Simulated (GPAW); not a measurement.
# 1T-HfSSe monolayer: work function by functional and basis

Wanted: work functions and dipole of 1T-HfSSe monolayer, with the cost of each level. Where a layer proves gapped, the work function hangs on where the smearing puts the Fermi level, and the band edges take its place.

Main program and level: GPAW 26.7.0; GPAW, PAW setups; layer in a repeated cell with vacuum, relaxation of atoms and in-plane cell, in the first sound run; inputs show where later runs differ.

### 1. The structure

The cell holds 3 atoms: 1 Se, 1 Hf and 1 S. Its edges and angles: a = 3.700 Å, b = 3.700 Å, c = 17.362 Å, α = 90.0°, β = 90.0°, γ = 120.0°. Vacuum lies along c.

### 2. Relaxation

Forces are removed first; all later runs use this geometry.

Input file run.py:

```python
import json
import numpy as np
from ase import Atoms
from ase.filters import FrechetCellFilter
from ase.optimize import BFGS
from gpaw import GPAW, PW

slab = Atoms(
    ['Se', 'Hf', 'S'],
    positions=[
        [1.85000, 1.06810, 7.00000],
        [0.00000, 0.00000, 8.80241],
        [-0.00000, 2.13620, 10.36212]],
    cell=[[3.7, 0.0, 0.0], [-1.85, 3.20429, 0.0], [0.0, 0.0, 17.3621]],
    pbc=[True, True, True])

slab.calc = GPAW(mode=PW(600), xc='PBE', kpts={'size': (9, 9, 1), 'gamma': True},
                 occupations={'name': 'fermi-dirac', 'width': 0.05}, nbands='160%',
                 convergence={'density': 1e-05}, maxiter=200,
                 symmetry={'tolerance': 1e-3}, txt='slab.txt')
result = {}
# The in-plane cell is free; stress needs a cell that repeats along all three vectors
path = []
opt = BFGS(FrechetCellFilter(slab, mask=[1, 1, 0, 0, 0, 1]), maxstep=0.2)
opt.attach(lambda: path.append((slab.get_potential_energy(), slab.positions.tolist(), slab.get_forces().tolist())))
result['relaxed'] = bool(opt.run(fmax=0.02, steps=45))
result['path'] = path
result['cell'] = slab.cell.tolist()
print('in-plane lattice', slab.cell.cellpar().round(4)[[0, 1, 5]])
energy = slab.get_potential_energy()
fermi = slab.calc.get_fermi_level()
v = slab.calc.get_electrostatic_potential().mean((0, 1)) - fermi
n = slab.calc.get_pseudo_density().mean((0, 1))
L = slab.cell[2, 2]
z = np.arange(len(v)) * L / len(v)
low, high = slab.positions[:, 2].min(), slab.positions[:, 2].max()
below, above = np.interp([low - 4.8, high + 4.8], z, v)
slopes = [np.interp(x, z, np.gradient(v, z)) for x in (low - 4.8, high + 4.8)]
eps = np.array([[slab.calc.get_eigenvalues(k, s) for k in range(len(slab.calc.get_ibz_k_points()))]
                for s in range(slab.calc.get_number_of_spins())]) - fermi
top, bottom = eps[eps < 0].max(), eps[eps > 0].min()
dipole = slab.get_dipole_moment()[2]
print(f'energy {energy:.4f} eV, Fermi level {fermi:.4f} eV, dipole {dipole:.5f} e A')
print(f'potential 4.8 A off the faces, from the Fermi level: lower {below:.4f} eV, upper {above:.4f} eV')
print(f'slope of the potential there: lower {slopes[0]:.5f}, upper {slopes[1]:.5f} eV/A')
print(f'nearest levels on the mesh: {top:.4f} and {bottom:.4f} eV')
print('magnetic moment', round(slab.get_magnetic_moment(), 3))
result.update(energy=energy, fermi=fermi, dipole=dipole, below=below, above=above, slopes=slopes, edges=[top, bottom],
              z=z.tolist(), v=v.tolist(), n=n.tolist(), positions=slab.positions.tolist(),
              forces=slab.get_forces(apply_constraint=False).tolist(), moments=slab.get_magnetic_moments().tolist())
json.dump(result, open('result.json', 'w'))
```

The run is started by

```
> OMP_NUM_THREADS=1 OPENBLAS_NUM_THREADS=1 python run.py
```

The program printed:

```text
Step          Energy          fmax
BFGS:    0      -19.195697        1.730759
BFGS:    1      -19.283826        1.461026
BFGS:    2      -19.453245        0.547740
BFGS:    3      -19.462791        0.317845
BFGS:    4      -19.467849        0.243969
BFGS:    5      -19.484494        0.146170
BFGS:    6      -19.486314        0.055563
BFGS:    7      -19.486510        0.009099
in-plane lattice [  3.7125   3.7125 120.    ]
energy -19.4865 eV, Fermi level -1.4563 eV, dipole 0.00186 e A
potential 4.8 A off the faces, from the Fermi level: lower 5.4185 eV, upper 5.4108 eV
slope of the potential there: lower 0.00157, upper 0.00166 eV/A
nearest levels on the mesh: -0.4044 and 0.4619 eV
magnetic moment 0.0
```

Elapsed: 3.7 min, on 1 thread of Arm Neoverse V2, shared host; peak memory 0.38 GiB.

This step gave:

```yaml
dipole_along_the_normal: 0.001862 e·Å
levels_nearest_the_fermi_level_on_the_mesh: -0.4044, 0.4619 eV from the Fermi level
```

Electrostatic potential energy of an electron (without an applied field's), less the Fermi level, planar mean against z:

z (Å), electrostatic potential energy of an electron (without an applied field's), less the Fermi level, planar mean (eV) and a bar from the least value:
```
      0.0        5.4 ##############################
      0.5        5.4 ##############################
      1.0        5.4 ##############################
      1.5        5.4 ##############################
      2.0        5.4 ##############################
      2.5        5.4 ##############################
      3.0        5.4 ##############################
      3.5        5.4 ##############################
      4.0        5.4 ##############################
      4.5        5.4 ##############################
      5.0        5.4 ##############################
      5.5        5.1 ##############################
      6.0        4.2 ############################
      6.5       -0.2 ######################
      7.0      -12.6 ####
      7.5      -10.0 ########
      8.0       -5.2 ###############
      8.5      -13.3 ###
      9.0      -15.3 
      9.5       -7.4 ###########
     10.0      -12.0 #####
     10.5       -7.0 ############
     11.0        2.3 ##########################
     11.5        4.8 #############################
     12.0        5.3 ##############################
     12.5        5.4 ##############################
     13.0        5.4 ##############################
     13.5        5.4 ##############################
     14.0        5.4 ##############################
     14.5        5.4 ##############################
     15.0        5.4 ##############################
     15.5        5.4 ##############################
     16.0        5.4 ##############################
     16.5        5.4 ##############################
     17.0        5.4 ##############################
```

Table of pseudo valence density, planar mean by z:

| z (Å) | pseudo valence density, planar mean (e/Å³) |
| --- | --- |
| 3 | 7.8e-6 |
| 4 | 1.5e-4 |
| 5 | 0.00310 |
| 6 | 0.0653 |
| 7 | 0.246 |
| 8 | 0.354 |
| 9 | 0.782 |
| 10 | 0.371 |
| 11 | 0.152 |
| 12 | 0.00721 |
| 13 | 3.0e-4 |
| 14 | 1.4e-5 |

The relaxation lowered the energy of the cell by 0.291 eV (energies extrapolated to zero smearing; the optimiser's log prints free energies). The largest force left on a free atom is 0.0091 eV/Å.

### 3. Plane waves, PBE

The work function is the vacuum plateau of the electrostatic potential less the Fermi level; a dipole layer lets the two faces have plateaus of their own.

This step: GPAW, PAW setups; slab in vacuum (GPAW 26.7.0).

The cell differs from the one that the last finished run ended in (c 17.362 → 17.020 Å).

run.py, as its differences from that of step 2:

```diff
@@ -3,4 +3,2 @@
 from ase import Atoms
-from ase.filters import FrechetCellFilter
-from ase.optimize import BFGS
 from gpaw import GPAW, PW
@@ -10,21 +8,14 @@
     positions=[
-        [1.85000, 1.06810, 7.00000],
-        [0.00000, 0.00000, 8.80241],
-        [-0.00000, 2.13620, 10.36212]],
-    cell=[[3.7, 0.0, 0.0], [-1.85, 3.20429, 0.0], [0.0, 0.0, 17.3621]],
-    pbc=[True, True, True])
+        [1.85624, 1.07170, 7.00000],
+        [-0.00000, -0.00000, 8.62772],
+        [0.00000, 2.14341, 10.01983]],
+    cell=[[3.71249, -0.0, 0.0], [-1.85624, 3.2151, 0.0], [0.0, 0.0, 17.0198]],
+    pbc=[True, True, False])
 
-slab.calc = GPAW(mode=PW(600), xc='PBE', kpts={'size': (9, 9, 1), 'gamma': True},
+slab.calc = GPAW(mode=PW(400), xc='PBE', kpts={'size': (9, 9, 1), 'gamma': True},
                  occupations={'name': 'fermi-dirac', 'width': 0.05}, nbands='160%',
                  convergence={'density': 1e-05}, maxiter=200,
+                 poissonsolver={'dipolelayer': 'xy'},
                  symmetry={'tolerance': 1e-3}, txt='slab.txt')
 result = {}
-# The in-plane cell is free; stress needs a cell that repeats along all three vectors
-path = []
-opt = BFGS(FrechetCellFilter(slab, mask=[1, 1, 0, 0, 0, 1]), maxstep=0.2)
-opt.attach(lambda: path.append((slab.get_potential_energy(), slab.positions.tolist(), slab.get_forces().tolist())))
-result['relaxed'] = bool(opt.run(fmax=0.02, steps=45))
-result['path'] = path
-result['cell'] = slab.cell.tolist()
-print('in-plane lattice', slab.cell.cellpar().round(4)[[0, 1, 5]])
 energy = slab.get_potential_energy()
```

The program printed:

```text
energy -19.4640 eV, Fermi level -1.3772 eV, dipole 0.00134 e A
potential 4.8 A off the faces, from the Fermi level: lower 5.4257 eV, upper 5.4053 eV
slope of the potential there: lower -0.00006, upper 0.00003 eV/A
nearest levels on the mesh: -0.4047 and 0.4622 eV
magnetic moment 0.0
```

Run time: 19 s. Hardware: 1 thread; peak memory 0.19 GiB.

This step gave:

```yaml
dipole_along_the_normal: 0.001341 e·Å
levels_nearest_the_fermi_level_on_the_mesh: -0.4047, 0.4622 eV from the Fermi level
upper_work_function: 5.405 eV
lower_work_function: 5.426 eV
upper_ionisation_energy: 5.810 eV
```

Table of electrostatic potential energy of an electron (without an applied field's), less the Fermi level, planar mean by z:

z (Å), electrostatic potential energy of an electron (without an applied field's), less the Fermi level, planar mean (eV) and a bar from the least value:
```
        0        5.4 ##############################
        1        5.4 ##############################
        2        5.4 ##############################
        3        5.4 ##############################
        4        5.4 ##############################
        5        5.3 ##############################
        6        3.3 ###########################
        7      -15.1 
        8       -7.0 ############
        9      -12.2 ####
       10      -13.7 ##
       11        3.6 ###########################
       12        5.3 ##############################
       13        5.4 ##############################
       14        5.4 ##############################
       15        5.4 ##############################
       16        5.4 ##############################
```

Pseudo valence density, planar mean against z:

z (Å), pseudo valence density, planar mean (e/Å³) and a bar from the least value:
```
     0.00      0.000 
     0.43      0.000 
     0.85      0.000 
     1.28      0.000 
     1.91      0.000 
     2.34      0.000 
     2.77      0.000 
     3.19      0.000 
     3.62      0.000 
     4.04      0.000 
     4.47      0.001 
     4.89      0.004 
     5.53      0.026 #
     5.96      0.092 ###
     6.38      0.250 #########
     6.81      0.254 #########
     7.23      0.315 ###########
     7.66      0.359 ############
     8.08      0.437 ###############
     8.72      0.867 ##############################
     9.15      0.501 #################
     9.57      0.414 ##############
    10.00      0.322 ###########
    10.42      0.308 ###########
    10.85      0.142 #####
    11.28      0.041 #
    11.91      0.005 
    12.34      0.001 
    12.76      0.000 
    13.19      0.000 
    13.62      0.000 
    14.04      0.000 
    14.47      0.000 
    14.89      0.000 
    15.53      0.000 
    15.96      0.000 
    16.38      0.000 
    16.81      0.000
```

The layer is gapped, so the Fermi level lies somewhere inside the gap, set by smearing and numerics, and these work functions are no property of the material; the band edges below the vacuum level are. The potential is flat to 6.2e-5 eV/Å where it is read, so the vacuum is wide enough.

### 4. Self-consistent run: xc = "RPBE"

The same geometry under RPBE, to see how far the functional moves the levels against the vacuum.

run.py, as its differences from that of step 3:

```diff
@@ -14,3 +14,3 @@
 
-slab.calc = GPAW(mode=PW(400), xc='PBE', kpts={'size': (9, 9, 1), 'gamma': True},
+slab.calc = GPAW(mode=PW(400), xc='RPBE', kpts={'size': (9, 9, 1), 'gamma': True},
                  occupations={'name': 'fermi-dirac', 'width': 0.05}, nbands='160%',
```

The program printed:

```text
energy -18.5222 eV, Fermi level -1.2773 eV, dipole 0.00105 e A
potential 4.8 A off the faces, from the Fermi level: lower 5.3288 eV, upper 5.3128 eV
slope of the potential there: lower -0.00007, upper 0.00004 eV/A
nearest levels on the mesh: -0.4338 and 0.4912 eV
magnetic moment 0.0
```

Elapsed: 19 s, on 1 thread; peak memory 0.18 GiB.

Numbers from this step:

| Item | Value |
| --- | --- |
| dipole along the normal | 0.001048 e·Å |
| levels nearest the Fermi level on the mesh | -0.4338, 0.4912 eV from the Fermi level |
| upper work function | 5.313 eV |
| lower work function | 5.329 eV |
| upper ionisation energy | 5.747 eV |

Electrostatic potential energy of an electron (without an applied field's), less the Fermi level, planar mean against z:

| z (Å) | electrostatic potential energy of an electron (without an applied field's), less the Fermi level, planar mean (eV) |
| --- | --- |
| 0.0 | 5.32 |
| 0.5 | 5.33 |
| 1.0 | 5.33 |
| 1.5 | 5.33 |
| 2.0 | 5.33 |
| 2.5 | 5.33 |
| 3.0 | 5.33 |
| 3.5 | 5.33 |
| 4.0 | 5.32 |
| 4.5 | 5.30 |
| 5.0 | 5.22 |
| 5.5 | 4.86 |
| 6.0 | 3.18 |
| 6.5 | -3.64 |
| 7.0 | -15.2 |
| 7.5 | -6.83 |
| 8.0 | -7.07 |
| 8.5 | -16.2 |
| 9.0 | -12.3 |
| 9.5 | -7.47 |
| 10.0 | -13.8 |
| 10.5 | -2.73 |
| 11.0 | 3.52 |
| 11.5 | 4.94 |
| 12.0 | 5.23 |
| 12.5 | 5.30 |
| 13.0 | 5.31 |
| 13.5 | 5.31 |
| 14.0 | 5.31 |
| 14.5 | 5.31 |
| 15.0 | 5.31 |
| 15.5 | 5.31 |
| 16.0 | 5.31 |
| 16.5 | 5.31 |

Table of pseudo valence density, planar mean by z:

| z (Å) | pseudo valence density, planar mean (e/Å³) |
| --- | --- |
| 3 | 1.2e-5 |
| 4 | 2.7e-4 |
| 5 | 0.00541 |
| 6 | 0.105 |
| 7 | 0.196 |
| 8 | 0.405 |
| 9 | 0.627 |
| 10 | 0.322 |
| 11 | 0.0977 |
| 12 | 0.00433 |
| 13 | 1.9e-4 |
| 14 | 8.2e-6 |

Force by atom:

| atom | x (eV/Å) | y (eV/Å) | z (eV/Å) | size |
| --- | --- | --- | --- | --- |
| Se1 | 0.000 | 0.000 | -0.203 | 0.203 |
| Hf2 | 0.000 | 0.000 | -0.023 | 0.023 |
| S3 | 0.000 | 0.000 | 0.226 | 0.226 |

The highest filled level lies 0.434 eV under the Fermi level, so the ionisation energy from the upper face is 5.313 + 0.434 = 5.747 eV, against 5.810 eV in the base run.

### 5. OptPBE vdW: xc = "optPBE-vdW"

The same geometry under optPBE-vdW, to see how far the functional moves the levels against the vacuum (the van der Waals functionals take revPBE setups).

run.py, as its differences from that of step 4:

```diff
@@ -14,3 +14,3 @@
 
-slab.calc = GPAW(mode=PW(400), xc='RPBE', kpts={'size': (9, 9, 1), 'gamma': True},
+slab.calc = GPAW(mode=PW(400), xc='optPBE-vdW', kpts={'size': (9, 9, 1), 'gamma': True},
                  occupations={'name': 'fermi-dirac', 'width': 0.05}, nbands='160%',
```

The program printed:

```text
energy -53.8104 eV, Fermi level -1.5118 eV, dipole 0.00159 e A
potential 4.8 A off the faces, from the Fermi level: lower 5.6214 eV, upper 5.5972 eV
slope of the potential there: lower -0.00009, upper 0.00005 eV/A
nearest levels on the mesh: -0.4277 and 0.4854 eV
magnetic moment 0.0
```

The job ended after 26 s (1 thread; peak memory 0.32 GiB).

Numbers from this step:

```
dipole along the normal                    : 0.001589 e·Å
levels nearest the Fermi level on the mesh : -0.4277, 0.4854 eV from the Fermi level
upper work function                        : 5.597 eV
lower work function                        : 5.621 eV
upper ionisation energy                    : 6.025 eV
```

Electrostatic potential energy of an electron (without an applied field's), less the Fermi level, planar mean against z:

| z (Å) | electrostatic potential energy of an electron (without an applied field's), less the Fermi level, planar mean (eV) |
| --- | --- |
| 0.0 | 5.61 |
| 0.5 | 5.62 |
| 1.0 | 5.62 |
| 1.5 | 5.62 |
| 2.0 | 5.62 |
| 2.5 | 5.62 |
| 3.0 | 5.62 |
| 3.5 | 5.62 |
| 4.0 | 5.61 |
| 4.5 | 5.59 |
| 5.0 | 5.50 |
| 5.5 | 5.11 |
| 6.0 | 3.38 |
| 6.5 | -3.49 |
| 7.0 | -15.1 |
| 7.5 | -6.72 |
| 8.0 | -6.99 |
| 8.5 | -16.2 |
| 9.0 | -12.2 |
| 9.5 | -7.35 |
| 10.0 | -13.7 |
| 10.5 | -2.57 |
| 11.0 | 3.72 |
| 11.5 | 5.19 |
| 12.0 | 5.51 |
| 12.5 | 5.58 |
| 13.0 | 5.59 |
| 13.5 | 5.60 |
| 14.0 | 5.60 |
| 14.5 | 5.60 |
| 15.0 | 5.60 |
| 15.5 | 5.60 |
| 16.0 | 5.60 |
| 16.5 | 5.60 |

The highest filled level lies 0.428 eV under the Fermi level, so the ionisation energy from the upper face is 5.597 + 0.428 = 6.025 eV, against 5.810 eV in the base run.

### 6. Self-consistent run: xc = "vdW-DF2"

The same geometry under vdW-DF2, to see how far the functional moves the levels against the vacuum (the van der Waals functionals take revPBE setups).

run.py, as its differences from that of step 5:

```diff
@@ -14,3 +14,3 @@
 
-slab.calc = GPAW(mode=PW(400), xc='optPBE-vdW', kpts={'size': (9, 9, 1), 'gamma': True},
+slab.calc = GPAW(mode=PW(400), xc='vdW-DF2', kpts={'size': (9, 9, 1), 'gamma': True},
                  occupations={'name': 'fermi-dirac', 'width': 0.05}, nbands='160%',
```

The program printed:

```text
energy -257.9553 eV, Fermi level -1.5650 eV, dipole 0.00106 e A
potential 4.8 A off the faces, from the Fermi level: lower 5.7367 eV, upper 5.7206 eV
slope of the potential there: lower -0.00027, upper 0.00013 eV/A
nearest levels on the mesh: -0.4458 and 0.5036 eV
magnetic moment 0.0
```

The job ended after 26 s (1 thread; peak memory 0.32 GiB).

This step gave:

| Property | Result |
| --- | --- |
| dipole along the normal | 0.001060 e·Å |
| levels nearest the Fermi level on the mesh | -0.4458, 0.5036 eV from the Fermi level |
| upper work function | 5.721 eV |
| lower work function | 5.737 eV |
| upper ionisation energy | 6.166 eV |

The electrostatic potential energy of an electron (without an applied field's), less the Fermi level, planar mean by z:

| z (Å) | electrostatic potential energy of an electron (without an applied field's), less the Fermi level, planar mean (eV) |
| --- | --- |
| 0 | 5.73 |
| 1 | 5.74 |
| 2 | 5.74 |
| 3 | 5.74 |
| 4 | 5.73 |
| 5 | 5.61 |
| 6 | 3.41 |
| 7 | -15.2 |
| 8 | -7.21 |
| 9 | -12.4 |
| 10 | -13.7 |
| 11 | 3.79 |
| 12 | 5.63 |
| 13 | 5.72 |
| 14 | 5.72 |
| 15 | 5.72 |
| 16 | 5.72 |

The highest filled level lies 0.446 eV under the Fermi level, so the ionisation energy from the upper face is 5.721 + 0.446 = 6.166 eV, against 5.810 eV in the base run.

(Part 1 of 2 ends here.)

[Logs are printed without paths, hosts, clocks, repeated set-up lines and the standing remarks that a program may print on its own settings, such as how far it seeks lower states.]

[Hosts, paths, dates, database ids (printed as entryN), source tags and the programs' standing remarks are cut or masked in the printed files.]
